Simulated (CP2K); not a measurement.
# NEXAFS of formate from linear-response TDDFT, part 3 of 3

Aim: the absorption lines of gas-phase formate (C K and O K edges), atom by atom, and how they depend on functional, basis and the core-level correction.

CP2K 2026.2; core excitations of formate by linear-response TDDFT with core-valence separation.

So far. Step 8 (Another functional, O K edge): Against PBEh(45%) in aug-cc-pVTZ, the leading lines move by -8.26 eV (O1, to 519.24) and -8.26 eV (O3, to 519.24); the strength of O1's goes from 0.0320 to 0.0179. The next line of O1 over the strength cut lies 0.36 eV higher, against 1.42. Step 9 (Another functional, C K edge): Against PBEh(45%) in aug-cc-pVTZ, the leading line moves by +1.93 eV, to 285.10 eV; the strength of C2's goes from 0.0748 to 0.0802.

### 10. Another functional, O K edge

Level of this step: core excitations by linear-response TDDFT with core-valence separation, all-electron GAPW, PBE (CP2K).

Changed: functional from PBEh(45%) to PBE. The orbitals of the earlier run with this functional and basis are copied in, so most of the SCF is skipped.

run.inp

```
&GLOBAL
  PROJECT mol
  RUN_TYPE ENERGY
  PRINT_LEVEL LOW
  PREFERRED_DIAG_LIBRARY SCALAPACK
&END GLOBAL
&FORCE_EVAL
  &DFT
    BASIS_SET_FILE_NAME EMSL_BASIS_SETS
    POTENTIAL_FILE_NAME POTENTIAL
    AUTO_BASIS RI_XAS MEDIUM
    CHARGE -1
    &MGRID
      CUTOFF 300
      REL_CUTOFF 50
      NGRIDS 5
    &END MGRID
    &QS
      METHOD GAPW
    &END QS
    &POISSON
      PERIODIC NONE
      PSOLVER WAVELET
    &END POISSON
    &SCF
      SCF_GUESS RESTART
      EPS_SCF 1.0E-07
      MAX_SCF 60
    &END SCF
    &XC
      &XC_FUNCTIONAL
        &PBE
        &END PBE
      &END XC_FUNCTIONAL
    &END XC
    &XAS_TDP
      &DONOR_STATES
        DEFINE_EXCITED BY_INDEX
        ATOM_LIST 1 3
        STATE_TYPES 1s 1s
        N_SEARCH 3
        LOCALIZE
      &END DONOR_STATES
      TAMM_DANCOFF T
      N_EXCITED 30
      GRID O 150 200
      &KERNEL
        RI_REGION 3
        &XC_FUNCTIONAL
          &PBE
          &END PBE
        &END XC_FUNCTIONAL
      &END KERNEL
    &END XAS_TDP
    &LOCALIZE
    &END LOCALIZE
  &END DFT
  &SUBSYS
    &CELL
      ABC 11 11 11
      PERIODIC NONE
    &END CELL
    &TOPOLOGY
      &CENTER_COORDINATES
      &END CENTER_COORDINATES
    &END TOPOLOGY
    &COORD
      O     1.235044   -0.310867   -0.001607
      C     0.003405   -0.016052   -0.000130
      O    -1.009057   -0.777203   -0.001616
      H    -0.229392    1.104122    0.003353
    &END COORD
    &KIND O
      BASIS_SET aug-cc-pVTZ
      POTENTIAL ALL
    &END KIND
    &KIND C
      BASIS_SET aug-cc-pVTZ
      POTENTIAL ALL
    &END KIND
    &KIND H
      BASIS_SET aug-cc-pVTZ
      POTENTIAL ALL
    &END KIND
  &END SUBSYS
&END FORCE_EVAL
```

Command:

```
$ OMP_NUM_THREADS=2 cp2k.psmp -i run.inp -o run.out
```

Numbers of over 12 decimals in the logs are rounded to 6 here.

Output:

```text
 [... SCF ...]
 Total energy:                                              -189.088312
 [...]
  # Start of calculations for donor state of type 1s for atom   1 of kind O
    The following localized MO(s) have been associated with the donor state(s)
    based on the overlap with the components of a minimal STO basis:
                                             Spin   MO index     overlap(sum)
                                                1          1          0.99980
[...]
Mulliken population analysis retricted to the associated MO(s) yields:
                                                  Spin  MO index     charge
                                                     1         2      1.000
    Calculations done:
    First singlet XAS excitation energy (eV):                506.541523
  !===========================================================================!
  !     End of TDDFPT driven X-rays absorption spectroscopy calculations      !
  !===========================================================================!
 ENERGY| Total FORCE_EVAL ( QS ) energy [hartree]           -189.088312
```

Elapsed: 14 s, on 2 threads of Arm Neoverse V2, shared host; peak memory 1 GiB.

For O1 and O3 the rule picks another line of the list in the two runs, so no shift is given.

### 11. GW2X on another functional, C K edge

Changed: functional from PBEh(45%) to BHandHLYP and GW2X switched on. The orbitals of the earlier run with this functional and basis are copied in, so most of the SCF is skipped.

run.inp

```
&GLOBAL
  PROJECT mol
  RUN_TYPE ENERGY
  PRINT_LEVEL LOW
  PREFERRED_DIAG_LIBRARY SCALAPACK
&END GLOBAL
&FORCE_EVAL
  &DFT
    BASIS_SET_FILE_NAME EMSL_BASIS_SETS
    POTENTIAL_FILE_NAME POTENTIAL
    AUTO_BASIS RI_XAS MEDIUM
    CHARGE -1
    &MGRID
      CUTOFF 300
      REL_CUTOFF 50
      NGRIDS 5
    &END MGRID
    &QS
      METHOD GAPW
    &END QS
    &POISSON
      PERIODIC NONE
      PSOLVER WAVELET
    &END POISSON
    &SCF
      SCF_GUESS RESTART
      EPS_SCF 1.0E-07
      MAX_SCF 60
    &END SCF
    &XC
      &XC_FUNCTIONAL
        &HYB_GGA_XC_BHANDHLYP
        &END HYB_GGA_XC_BHANDHLYP
      &END XC_FUNCTIONAL
      &HF
        FRACTION 0.5
        &MEMORY
          MAX_MEMORY 3000
        &END MEMORY
      &END HF
    &END XC
    &XAS_TDP
      &DONOR_STATES
        DEFINE_EXCITED BY_INDEX
        ATOM_LIST 2
        STATE_TYPES 1s
        N_SEARCH 3
        LOCALIZE
      &END DONOR_STATES
      TAMM_DANCOFF T
      N_EXCITED 30
      GRID C 150 200
      &KERNEL
        RI_REGION 3
        &XC_FUNCTIONAL
          &HYB_GGA_XC_BHANDHLYP
          &END HYB_GGA_XC_BHANDHLYP
        &END XC_FUNCTIONAL
        &EXACT_EXCHANGE
          FRACTION 0.5
        &END EXACT_EXCHANGE
      &END KERNEL
      &GW2X
      &END GW2X
    &END XAS_TDP
    &LOCALIZE
    &END LOCALIZE
  &END DFT
  &SUBSYS
    &CELL
      ABC 11 11 11
      PERIODIC NONE
    &END CELL
    &TOPOLOGY
      &CENTER_COORDINATES
      &END CENTER_COORDINATES
    &END TOPOLOGY
    &COORD
      O     1.235044   -0.310867   -0.001607
      C     0.003405   -0.016052   -0.000130
      O    -1.009057   -0.777203   -0.001616
      H    -0.229392    1.104122    0.003353
    &END COORD
    &KIND O
      BASIS_SET aug-cc-pVTZ
      POTENTIAL ALL
    &END KIND
    &KIND C
      BASIS_SET aug-cc-pVTZ
      POTENTIAL ALL
    &END KIND
    &KIND H
      BASIS_SET aug-cc-pVTZ
      POTENTIAL ALL
    &END KIND
  &END SUBSYS
&END FORCE_EVAL
```

Output:

```text
 [... SCF ...]
 Total energy:                                              -189.176448
 [...]
  # Start of calculations for donor state of type 1s for atom   2 of kind C
    The following localized MO(s) have been associated with the donor state(s)
    based on the overlap with the components of a minimal STO basis:
                                             Spin   MO index     overlap(sum)
                                                1          3          1.00752
[...]
4                        0.000000
      Final GW2X shift for this donor MO (eV):   3.199365
    Calculations done:
    First singlet XAS excitation energy (eV):                288.296565
    Ionization potentials for XPS (GW2X):                    288.244601
  !===========================================================================!
  !     End of TDDFPT driven X-rays absorption spectroscopy calculations      !
  !===========================================================================!
 ENERGY| Total FORCE_EVAL ( QS ) energy [hartree]           -188.259819
```

Wall time 16 s (2 threads); peak memory 1.7 GiB; 26 s of CPU time.

The closing ENERGY line (-188.260 Ha) differs from the SCF total energy (-189.176 Ha); it is printed after the GW2X step and isn't used here.

Against PBEh(45%) in aug-cc-pVTZ, the leading line moves by +5.13 eV, to 288.30 eV. The next line of C2 over the strength cut lies 1.42 eV higher, against 1.12.

```csv
atom,GW2X shift (eV),core ionisation energy (eV),leading line (eV),term value (eV)
C2,3.20,288.24,288.30,-0.06
```

### 12. The C K edge level by level

```csv
level,exact exchange (%),C2 (eV)
PBE,0,271.63*
PBEh(45%),45,283.17
BHandHLYP,50,285.10
PBEh(45%) + GW2X,45,288.82
BHandHLYP + GW2X,50,288.30
```

Leading lines; a star marks one with a weaker line over the strength cut below it.

### 13. The O K edge level by level

```csv
level,exact exchange (%),O1 (eV),O3 (eV)
PBE,0,509.23*,509.23*
PBE0,25,519.24,519.24
PBEh(45%),45,527.50,527.50
PBEh(45%) + GW2X,45,530.16,530.16
```

Leading lines; a star marks one with a weaker line over the strength cut below it.

### 14. Outcome

```json
{"C 1s ionisation energy, PBEh(45%) + GW2X": "C2 288.13 eV", "O 1s ionisation energy, PBEh(45%) + GW2X": "O1 528.14 and O3 528.14 eV", "C K edge, leading lines, PBEh(45%) + GW2X": "C2 288.82 eV", "O K edge, leading lines, PBEh(45%) + GW2X": "O1 530.16 eV and O3 530.16 eV"}
```

With GW2X the ionisation energy of C2 follows the functional less (288.13 and 288.24 eV) than the term value does (-0.69 and -0.06 eV). At PBEh(45%) + GW2X the leading lines run from O1 (bonded to C) to O3 (bonded to C) over 0.00 eV. Lines are vertical, at one geometry, with no vibrational structure. GW2X ionisation energies and lines can be off by 1 to 2 eV either way, and a good line position may hide errors that cancel. These values hold no scalar relativity, about 0.1 eV for C 1s. Rydberg lines, and the discretised continuum above threshold, depend on the basis and the box. The ion (charge -1) is isolated, with no counter-ion or solvent. In an isolated anion many lines lie above the ionisation threshold and are held only by the finite basis.

[Banner, clock and machine lines of the logs are left out without a mark of their own.]

[Logs are printed without paths, hosts, clocks, repeated set-up lines and the standing remarks that a program may print on its own settings, such as how far it seeks lower states.]

[Hosts, paths, dates, database ids (printed as entryN), source tags and the programs' standing remarks are cut or masked in the printed files.]
